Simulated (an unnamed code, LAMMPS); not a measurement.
# Hybrid functionals on Al2O3 with crystalline order left by the classical run (155 atoms), part 2 of 2

Wanted: a ladder of functionals for Al2O3 with crystalline order left by the classical run (155 atoms) at one geometry.

unnamed code; Kohn-Sham DFT, PBE, PAW (set soft_2), plane waves.

The cell: 62 Al and 93 O. The quench rate of 20 K/ps far exceeds what a furnace or splat quench reaches. The starting topology of bonds comes from the classical model. Only the Γ point is sampled, in a cell whose shortest periodic width is 12 Å.

So far. Step 7 (Functional PBE0): Forces differ from the reference by 90 meV/Å r.m.s., 22 % of their size; the pressure by -6.3 GPa and the gap by +2.4 eV. It took 14 min and 16 cycles; the reference's time can't be set against it, since the two runs asked for unlike analyses. Step 8 (Functional PBEsol): Forces differ from the reference by 30 meV/Å r.m.s., 7.4 % of their size; the pressure by -3.9 GPa and the gap by -0.079 eV.

## (11) Local order

Bonds and neighbours are counted at the geometry of the runs.

Density 3.18 g/cm³, 10.65 Å³ an atom.

g(r), total and by pair (bins of 0.1 Å):

```csv
r (Å),total,O-O,O-Al,Al-Al
1.55,0.00,0.00,0.00,0.00
1.65,0.08,0.00,0.16,0.00
1.75,2.89,0.00,6.02,0.00
1.85,3.65,0.00,7.61,0.00
1.95,1.27,0.00,2.64,0.00
2.05,0.70,0.00,1.47,0.00
2.15,0.45,0.00,0.94,0.00
2.25,0.13,0.00,0.27,0.00
2.35,0.04,0.00,0.08,0.00
2.45,0.21,0.15,0.30,0.11
2.55,0.49,1.12,0.18,0.00
2.65,0.89,2.28,0.13,0.00
2.75,1.34,2.96,0.24,0.99
2.85,2.18,4.86,0.14,2.26
2.95,1.90,4.16,0.05,2.34
3.05,1.01,1.47,0.12,2.64
3.15,1.24,1.16,0.41,3.92
3.25,1.13,0.72,0.88,2.79
3.35,1.10,0.43,1.48,1.45
3.45,1.06,0.18,1.66,1.21
3.55,1.21,0.26,2.06,0.81
3.65,0.90,0.39,1.40,0.56
3.75,0.71,0.43,0.93,0.69
3.85,0.47,0.51,0.52,0.23
3.95,0.41,0.55,0.38,0.22
4.05,0.43,0.48,0.44,0.25
4.15,0.79,0.74,0.87,0.64
4.25,1.06,0.71,1.45,0.68
4.35,1.20,0.35,1.96,0.79
4.45,1.53,0.45,2.60,0.76
4.55,1.34,0.57,2.06,0.89
4.65,1.08,0.67,1.43,0.92
4.75,1.05,1.21,0.95,0.97
4.85,1.13,1.94,0.58,0.98
4.95,1.28,2.06,0.72,1.17
5.05,1.24,2.24,0.56,1.02
5.15,1.22,1.83,0.63,1.60
5.25,0.96,1.41,0.47,1.44
5.35,0.79,0.95,0.53,1.19
5.45,0.66,0.81,0.42,1.01
5.55,0.55,0.64,0.41,0.78
5.65,0.73,0.93,0.50,0.96
5.75,0.76,0.87,0.69,0.72
5.85,0.92,0.80,0.89,1.24
```

Bonds by pair of elements; cutoffs follow the first minimum of g(r), held within bounds set by covalent radii, and pairs that aren't listed don't count as bonded:

```csv
pair A-B,cutoff (Å),bonds,mean length (Å),spread (Å),shortest (Å),B about A,A about B
O-Al,2.38,296,1.89,0.13,1.66,3.18,4.77
```

How many atoms have how many bonded neighbours:

```
element  mean  2   3   4   5   6
     Al  4.77  0   0  28  20  14
      O  3.18  2  74  15   2   0
```

Oxygen atoms by the number of network formers (Si, P, Ge, B, Al, As, Ga) bound to them:

| network formers bound to O | O atoms | per cent |
| --- | --- | --- |
| 0 | 0 | 0 |
| 1 | 0 | 0 |
| 2 | 2 | 2.2 |
| 3 | 74 | 79.6 |
| 4 | 15 | 16.1 |
| 5 | 2 | 2.2 |

Network units: each former by its oxygen neighbours and how many of them bridge to another former:

```
former  O neighbours  bridging O  atoms
    Al             4           4     28
    Al             5           5     20
    Al             6           6     14
```

Rings of the network by King's shortest-path rule, up to 12 atoms, one path for each pair of neighbours; H, halogens, alkali and alkaline-earth atoms are left out, and the last column divides by all other atoms, bonded or not:

| ring size (atoms) | rings | per network atom |
| --- | --- | --- |
| 4 | 58 | 0.374 |
| 6 | 152 | 0.981 |
| 8 | 144 | 0.929 |
| 10 | 7 | 0.045 |

First main peaks of g(r), for some of the pairs, lie near 2.9 Å (O-O), 1.8 Å (O-Al) and 3.1 Å (Al-Al). With the cutoffs above, 45 % of Al atoms have 4 and 80 % of O atoms have 3 bonded neighbours. 2 % of the oxygens bridge two formers (Al) and 0 % are non-bridging; 80 % join three; 16 % join four; 2 % join five. The commonest Al unit has 4 oxygens, 4 of them shared with other formers (28 of 62 atoms). Rings of 6 atoms are the most common (42 % of those counted); sizes run from 4 to 10.

A closer look about Al33, whose charge lies farthest from its element's mean: 8 atoms, nearest first, numbered in the order of the input, with positions taken from that point.

```csv
atom,x,y,z,distance (Å),bonds,Löwdin charge (e),Fx,Fy,Fz (eV/Å)
Al33,0.00,0.00,0.00,0.00,4,1.41,0.32,-0.01,-0.02
O144,0.25,-1.44,-0.96,1.75,3,-0.83,0.18,-0.81,-0.57
O103,0.23,1.46,-0.98,1.77,3,-0.82,-0.01,0.33,-0.30
O118,-1.47,-0.04,1.02,1.79,3,-0.85,-0.15,0.18,-0.09
O104,1.30,-0.02,1.29,1.83,4,-0.82,-0.01,0.26,-0.44
Al2,-1.54,-1.46,2.14,3.01,4,1.36,0.30,-0.29,0.28
Al26,0.17,1.31,-2.84,3.13,5,1.30,-0.15,-0.10,-0.60
O75,-1.23,0.11,-2.89,3.15,3,-0.82,0.08,-0.18,1.11
```

The column of bonds counts only the pairs O-Al within 2.38 Å; other neighbours, such as metal atoms beside each other in a compound, aren't counted, and periodic images can show an atom twice.

## (12) Results

```yaml
free_energy_per_atom: -556.8426 eV/atom
pressure: -3.159 GPa
r_m_s_force_component: 0.4089 eV/Å
spacing_of_highest_filled_and_lowest_empty_level: 3.159 eV
wall_time_of_the_6_dft_runs: 32 min
```

In order of size, the gap is 3.06 eV (LDA), 3.08 eV (PBEsol), 3.16 eV (PBE), 3.82 eV (r2SCAN), 4.85 eV (HSE06) and 5.60 eV (PBE0). Among the changes of functional, dispersion, potentials or spin set against this reference, functional LDA moves the forces most, by 100 meV/Å r.m.s. (25 %). The gap changes by +1.69 eV with HSE06.

The highest filled and lowest empty levels differ by 3.16 eV (at Γ alone); a semilocal functional tends to put such gaps too low. In a disordered cell it changes from sample to sample, and tail or defect levels can set it. With the cutoffs above, 45 % of Al atoms have 4 and 80 % of O atoms have 3 bonded neighbours. 2 % of the oxygens bridge two formers (Al) and 0 % are non-bridging; 80 % join three; 16 % join four; 2 % join five.

What to keep in mind: The geometry was minimised with a classical potential after classical dynamics and isn't relaxed at this level: its force components are 0.41 eV/Å r.m.s. The pressure of -3.2 GPa belongs to a cell and atoms that aren't relaxed at this level.

Against the measurements quoted at the start:

```
            quantity  measured  this cell  difference  method of the measurement
number of O about Al      4.73       4.77      +0.9 %               27Al MAS NMR
```

The cell differs from the measured neighbour counts by up to 0.9 %. The network comes from the model that made the cell; DFT did not move the atoms, so distances and counts test that model. Our coordination numbers hang on a cutoff, and experiments count neighbours in their own ways.

Wall times in the study that this comes from, which may hold more runs than are used here (Al2O3, 155 atoms), on shared hosts:

| program | run | level | k-mesh | cutoff | hardware | wall time |
| --- | --- | --- | --- | --- | --- | --- |
| unnamed code | SCF and DOS | PBE | 1×1×1 | 420 eV | 4 threads of Arm Neoverse V1 | 54 s |
| unnamed code | SCF and DOS | HSE06 | 1×1×1 | 420 eV | 4 threads of Arm Neoverse V1 | 13 min |
| unnamed code | SCF and DOS | r2SCAN | 1×1×1 | 500 eV | 4 threads of Arm Neoverse V1 | 1.9 min |
| unnamed code | SCF and DOS | LDA | 1×1×1 | 420 eV | 4 threads of Arm Neoverse V1 | 49 s |
| unnamed code | SCF and DOS | PBE0 | 1×1×1 | 420 eV | 4 threads of Arm Neoverse V1 | 14 min |
| unnamed code | SCF and DOS | PBEsol | 1×1×1 | 420 eV | 4 threads of Arm Neoverse V1 | 52 s |

[Logs are printed without paths, hosts, clocks, repeated set-up lines and the standing remarks that a program may print on its own settings, such as how far it seeks lower states.]

[Hosts, paths, dates, database ids (printed as entryN), source tags and the programs' standing remarks are cut or masked in the printed files.]
